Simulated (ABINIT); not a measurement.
# AlH3 (Pm-3m): from the cell to the phonon bands, part 3 of 7

How does AlH3 (Pm-3m) vibrate, and is this structure a minimum?

ABINIT 10.8.3; DFT LDA, scalar-relativistic, plane waves, PseudoDojo stringent norm-conserving pseudopotentials.

So far. Step 5 (Relaxation): The volume changes by +0.3 % in this run and stands -26.5 % from the first cell. Step 7 (Zone-centre response): The acoustic modes at Γ come out as far as 2.0 cm⁻¹ from zero, where they should vanish, a small numerical error. The relaxed cell has a = 3.387 Å (conventional setting).

The structure was built from a prototype and need not be the compound's stable phase.

## Step 8: Zone-centre analysis

anaddb reads the merged derivatives and imposes the acoustic sum rule.

anaddb.abi reads:

```
ddb_filepath "gamma_DDB"
output_file "anaddb.abo"
outdata_prefix "anaddb"
asr 1
chneut 1
enunit 2
eivec 1
nph1l 1
qph1l 0.0 0.0 0.0 1.0
```

mrgddb.in reads:

```
gamma_DDB
merged
2
dfpt_gammao_DDB
gso_DDB
```

Command:

```
$ mrgddb < mrgddb.in > mrgddb.log
$ OMP_NUM_THREADS=1 anaddb anaddb.abi > anaddb.log
```

anaddb.abo, the main output file:

```text
-outvars_anaddb: echo values of input variables ----------------------

 Miscellaneous information :
      enunit         2
       eivec         1
         asr         1
 First list of wavevector (reduced coord.) :
       nph1l         1
       qph1l
                     0.00000000E+00  0.00000000E+00  0.00000000E+00    1.000E+00

================================================================================

 read the DDB information and perform some checks

  ==== Info on the Cryst% object ====
 Real(R)+Recip(G) space primitive vectors, cartesian coordinates (Bohr,Bohr^-1):
 R(1)=  6.4007427  0.0000000  0.0000000  G(1)=  0.1562319  0.0000000  0.0000000
 R(2)=  0.0000000  6.4007427  0.0000000  G(2)=  0.0000000  0.1562319  0.0000000
 R(3)=  0.0000000  0.0000000  6.4007427  G(3)=  0.0000000  0.0000000  0.1562319
 Unit cell volume ucvol=  2.6223527E+02 bohr^3
 Angles (23,13,12)=  9.00000000E+01  9.00000000E+01  9.00000000E+01 degrees
 Time-reversal symmetry is present
 Reduced atomic positions [iatom, xred, symbol]:
    1)    0.0000000  0.0000000  0.0000000  Al
    2)    0.5000000  0.0000000  0.0000000   H
    3)    0.0000000  0.5000000  0.0000000   H
    4)    0.0000000  0.0000000  0.5000000   H

 DDB file with 3 blocks has been read.

================================================================================

 Treat the first list of vectors

  Phonon wavevector (reduced coordinates) :  0.00000  0.00000  0.00000
 Phonon energies in Hartree :
   0.000000E+00  0.000000E+00  0.000000E+00  2.196731E-03  2.196731E-03
   2.196731E-03  2.558742E-03  2.558742E-03  2.558742E-03  8.700451E-03
   8.700451E-03  8.700451E-03
 Phonon energies in meV     :
-  0.000000E+00  0.000000E+00  0.000000E+00  5.977609E+01  5.977609E+01
-  5.977609E+01  6.962692E+01  6.962692E+01  6.962692E+01  2.367513E+02
-  2.367513E+02  2.367513E+02
 Phonon frequencies in cm-1    :
-  0.000000E+00  0.000000E+00  0.000000E+00  4.821267E+02  4.821267E+02
-  4.821267E+02  5.615790E+02  5.615790E+02  5.615790E+02  1.909528E+03
-  1.909528E+03  1.909528E+03
 Phonon frequencies in Thz     :
-  0.000000E+00  0.000000E+00  0.000000E+00  1.445379E+01  1.445379E+01
-  1.445379E+01  1.683571E+01  1.683571E+01  1.683571E+01  5.724622E+01
-  5.724622E+01  5.724622E+01
 Phonon energies in Kelvin  :
-  0.000000E+00  0.000000E+00  0.000000E+00  6.936727E+02  6.936727E+02
-  6.936727E+02  8.079869E+02  8.079869E+02  8.079869E+02  2.747385E+03
-  2.747385E+03  2.747385E+03

 Eigendisplacements
 (will be given, for each mode : in cartesian coordinates
   for each atom the real part of the displacement vector,
   then the imaginary part of the displacement vector - absolute values smaller than 1.0d-7 are set to zero)
  Mode number    1   Energy    0.000000E+00
 Attention : low frequency mode.
   (Could be unstable or acoustic mode)
-  1  0.00000000E+00  2.77911428E-07  4.27583104E-03
-     0.00000000E+00  0.00000000E+00  0.00000000E+00
-  2  0.00000000E+00  2.77911421E-07  4.27583093E-03
-     0.00000000E+00  0.00000000E+00  0.00000000E+00
-  3  0.00000000E+00  2.77911422E-07  4.27583093E-03
-     0.00000000E+00  0.00000000E+00  0.00000000E+00
-  4  0.00000000E+00  2.77911421E-07  4.27583095E-03
-     0.00000000E+00  0.00000000E+00  0.00000000E+00
  Mode number    2   Energy    0.000000E+00
 Attention : low frequency mode.
   (Could be unstable or acoustic mode)
-  1  1.06228402E-06  4.27583091E-03 -2.77913507E-07
-     0.00000000E+00  0.00000000E+00  0.00000000E+00
-  2  1.06228400E-06  4.27583079E-03 -2.77913500E-07
-     0.00000000E+00  0.00000000E+00  0.00000000E+00
-  3  1.06228399E-06  4.27583082E-03 -2.77913500E-07
-     0.00000000E+00  0.00000000E+00  0.00000000E+00
-  4  1.06228399E-06  4.27583079E-03 -2.77913501E-07
-     0.00000000E+00  0.00000000E+00  0.00000000E+00
  Mode number    3   Energy    0.000000E+00
 Attention : low frequency mode.
   (Could be unstable or acoustic mode)
-  1  4.27583092E-03 -1.06228456E-06  0.00000000E+00
-     0.00000000E+00  0.00000000E+00  0.00000000E+00
-  2  4.27583083E-03 -1.06228454E-06  0.00000000E+00
-     0.00000000E+00  0.00000000E+00  0.00000000E+00
-  3  4.27583080E-03 -1.06228454E-06  0.00000000E+00
-     0.00000000E+00  0.00000000E+00  0.00000000E+00
-  4  4.27583080E-03 -1.06228454E-06  0.00000000E+00
-     0.00000000E+00  0.00000000E+00  0.00000000E+00
  Mode number    4   Energy    2.196731E-03
-  1  0.00000000E+00  0.00000000E+00 -1.27922341E-03
-     0.00000000E+00  0.00000000E+00  0.00000000E+00
-  2  0.00000000E+00 -6.96580582E-07  1.56880780E-02
-     0.00000000E+00  0.00000000E+00  0.00000000E+00
-  3 -1.07840833E-07 -1.27316590E-07  1.56880780E-02
-     0.00000000E+00  0.00000000E+00  0.00000000E+00
-  4 -1.07840833E-07 -6.96580582E-07  2.86736761E-03
-     0.00000000E+00  0.00000000E+00  0.00000000E+00
  Mode number    5   Energy    2.196731E-03
-  1  0.00000000E+00  1.27922341E-03  0.00000000E+00
-     0.00000000E+00  0.00000000E+00  0.00000000E+00
-  2  0.00000000E+00 -1.56880780E-02 -6.96582064E-07
-     0.00000000E+00  0.00000000E+00  0.00000000E+00
-  3 -2.15625986E-07 -2.86736761E-03 -6.96582064E-07
-     0.00000000E+00  0.00000000E+00  0.00000000E+00
-  4 -2.15625986E-07 -1.56880780E-02 -1.27316861E-07
-     0.00000000E+00  0.00000000E+00  0.00000000E+00
  Mode number    6   Energy    2.196731E-03
-  1  1.27922341E-03  0.00000000E+00  0.00000000E+00
-     0.00000000E+00  0.00000000E+00  0.00000000E+00
-  2 -2.86736762E-03  2.15630774E-07 -1.07831259E-07
-     0.00000000E+00  0.00000000E+00  0.00000000E+00
-  3 -1.56880780E-02  0.00000000E+00 -1.07831259E-07
-     0.00000000E+00  0.00000000E+00  0.00000000E+00
-  4 -1.56880780E-02  2.15630774E-07  0.00000000E+00
-     0.00000000E+00  0.00000000E+00  0.00000000E+00
  Mode number    7   Energy    2.558742E-03
-  1  0.00000000E+00  0.00000000E+00  0.00000000E+00
-     0.00000000E+00  0.00000000E+00  0.00000000E+00
-  2  0.00000000E+00  1.30610270E-05 -1.64963351E-02
-     0.00000000E+00  0.00000000E+00  0.00000000E+00
-  3  2.32348764E-06  0.00000000E+00  1.64963351E-02
-     0.00000000E+00  0.00000000E+00  0.00000000E+00
-  4 -2.32348764E-06 -1.30610270E-05  0.00000000E+00
-     0.00000000E+00  0.00000000E+00  0.00000000E+00
  Mode number    8   Energy    2.558742E-03
-  1  0.00000000E+00  0.00000000E+00  0.00000000E+00
-     0.00000000E+00  0.00000000E+00  0.00000000E+00
-  2  0.00000000E+00  1.64963352E-02  1.30608369E-05
-     0.00000000E+00  0.00000000E+00  0.00000000E+00
-  3 -1.35051067E-06  0.00000000E+00 -1.30608369E-05
-     0.00000000E+00  0.00000000E+00  0.00000000E+00
-  4  1.35051067E-06 -1.64963352E-02  0.00000000E+00
-     0.00000000E+00  0.00000000E+00  0.00000000E+00
  Mode number    9   Energy    2.558742E-03
-  1  0.00000000E+00  0.00000000E+00  0.00000000E+00
-     0.00000000E+00  0.00000000E+00  0.00000000E+00
-  2  0.00000000E+00  1.34867064E-06  2.32455617E-06
-     0.00000000E+00  0.00000000E+00  0.00000000E+00
-  3  1.64963402E-02  0.00000000E+00 -2.32455617E-06
-     0.00000000E+00  0.00000000E+00  0.00000000E+00
-  4 -1.64963402E-02 -1.34867064E-06  0.00000000E+00
-     0.00000000E+00  0.00000000E+00  0.00000000E+00
  Mode number   10   Energy    8.700451E-03
-  1  0.00000000E+00  0.00000000E+00  6.42286788E-04
-     0.00000000E+00  0.00000000E+00  0.00000000E+00
-  2  0.00000000E+00  0.00000000E+00  2.78041837E-03
-     0.00000000E+00  0.00000000E+00  0.00000000E+00
-  3  0.00000000E+00  0.00000000E+00  2.78041837E-03
-     0.00000000E+00  0.00000000E+00  0.00000000E+00
-  4  0.00000000E+00  0.00000000E+00 -2.27542077E-02
-     0.00000000E+00  0.00000000E+00  0.00000000E+00
  Mode number   11   Energy    8.700451E-03
-  1  0.00000000E+00 -6.42286788E-04  0.00000000E+00
-     0.00000000E+00  0.00000000E+00  0.00000000E+00
-  2  0.00000000E+00 -2.78041837E-03  0.00000000E+00
-     0.00000000E+00  0.00000000E+00  0.00000000E+00
-  3  0.00000000E+00  2.27542077E-02  0.00000000E+00
-     0.00000000E+00  0.00000000E+00  0.00000000E+00
-  4  0.00000000E+00 -2.78041837E-03  0.00000000E+00
-     0.00000000E+00  0.00000000E+00  0.00000000E+00
  Mode number   12   Energy    8.700451E-03
-  1  6.42286788E-04  0.00000000E+00  0.00000000E+00
-     0.00000000E+00  0.00000000E+00  0.00000000E+00
-  2 -2.27542077E-02  0.00000000E+00  0.00000000E+00
-     0.00000000E+00  0.00000000E+00  0.00000000E+00
-  3  2.78041837E-03  0.00000000E+00  0.00000000E+00
-     0.00000000E+00  0.00000000E+00  0.00000000E+00
-  4  2.78041837E-03  0.00000000E+00  0.00000000E+00
-     0.00000000E+00  0.00000000E+00  0.00000000E+00

 Analysis of degeneracies and characters (maximum tolerance=1.00E-06 a.u.)
 For each vibration mode, or group of modes if degenerate,
 the characters are given for each symmetry operation (see the list in the log file).
 Symmetry characters of vibration mode #   1
       degenerate with vibration modes #   2 to    3
  3.0 -3.0 -1.0  1.0 -1.0  1.0 -1.0  1.0  1.0 -1.0 -1.0  1.0  1.0 -1.0 -1.0  1.0
  0.0 -0.0  0.0 -0.0 -0.0  0.0 -0.0  0.0  1.0 -1.0 -1.0  1.0 -1.0  1.0  1.0 -1.0
  0.0 -0.0 -0.0  0.0 -0.0  0.0  0.0 -0.0  1.0 -1.0  1.0 -1.0 -1.0  1.0 -1.0  1.0
 Symmetry characters of vibration mode #   4
       degenerate with vibration modes #   5 to    6
  3.0 -3.0 -1.0  1.0 -1.0  1.0 -1.0  1.0  1.0 -1.0 -1.0  1.0  1.0 -1.0 -1.0  1.0
 -0.0  0.0  0.0 -0.0  0.0 -0.0 -0.0  0.0  1.0 -1.0 -1.0  1.0 -1.0  1.0  1.0 -1.0
 -0.0  0.0  0.0 -0.0 -0.0  0.0  0.0 -0.0  1.0 -1.0  1.0 -1.0 -1.0  1.0 -1.0  1.0
 Symmetry characters of vibration mode #   7
       degenerate with vibration modes #   8 to    9
  3.0 -3.0 -1.0  1.0 -1.0  1.0 -1.0  1.0 -1.0  1.0  1.0 -1.0 -1.0  1.0  1.0 -1.0
 -0.0  0.0 -0.0  0.0  0.0 -0.0  0.0 -0.0 -1.0  1.0  1.0 -1.0  1.0 -1.0 -1.0  1.0
 -0.0  0.0  0.0 -0.0  0.0 -0.0 -0.0  0.0 -1.0  1.0 -1.0  1.0  1.0 -1.0  1.0 -1.0
 Symmetry characters of vibration mode #  10
       degenerate with vibration modes #  11 to   12
  3.0 -3.0 -1.0  1.0 -1.0  1.0 -1.0  1.0  1.0 -1.0 -1.0  1.0  1.0 -1.0 -1.0  1.0
 -0.0  0.0  0.0 -0.0 -0.0  0.0  0.0 -0.0  1.0 -1.0 -1.0  1.0 -1.0  1.0  1.0 -1.0
 -0.0  0.0 -0.0  0.0  0.0 -0.0  0.0 -0.0  1.0 -1.0  1.0 -1.0 -1.0  1.0 -1.0  1.0
-
```

Elapsed: 0.81 s, on 1 thread of Intel Xeon at 2.70GHz, shared host.

No LO-TO term; unit eigenvectors of the mass-weighted matrix, from anaddb's displacements. The modes at Γ (shares of kinetic energy by element, %):

| mode | frequency (cm⁻¹) | symmetry | Al % | H % |
| --- | --- | --- | --- | --- |
| 1 | 0.0 | acoustic | 90 | 10 |
| 2 | 0.0 | acoustic | 90 | 10 |
| 3 | 0.0 | acoustic | 90 | 10 |
| 4 | 482.1 | T1u | 8 | 92 |
| 5 | 482.1 | T1u | 8 | 92 |
| 6 | 482.1 | T1u | 8 | 92 |
| 7 | 561.6 | T2u | 0 | 100 |
| 8 | 561.6 | T2u | 0 | 100 |
| 9 | 561.6 | T2u | 0 | 100 |
| 10 | 1909.5 | T1u | 2 | 98 |
| 11 | 1909.5 | T1u | 2 | 98 |
| 12 | 1909.5 | T1u | 2 | 98 |

Displacements in mode 4 (482.1 cm⁻¹), the largest set to 1:
```
Al1  0.00  0.00 -0.08
H2   0.00  0.00  1.00
H3   0.00  0.00  1.00
H4   0.00  0.00  0.18
```

Displacements in mode 10 (1909.5 cm⁻¹), the largest set to 1:
```
Al1  0.00  0.00  0.03
H2   0.00  0.00  0.12
H3   0.00  0.00  0.12
H4   0.00  0.00 -1.00
```

The rule moves no optical mode by more than 0.1 cm⁻¹.

(Part 3 of 7 ends here.)

[Host names and launcher messages were left out of these logs when they were recorded.]

[Logs are printed without paths, hosts, clocks, repeated set-up lines and the standing remarks that a program may print on its own settings, such as how far it seeks lower states.]

[Hosts, paths, dates, database ids (printed as entryN), source tags and the programs' standing remarks are cut or masked in the printed files.]
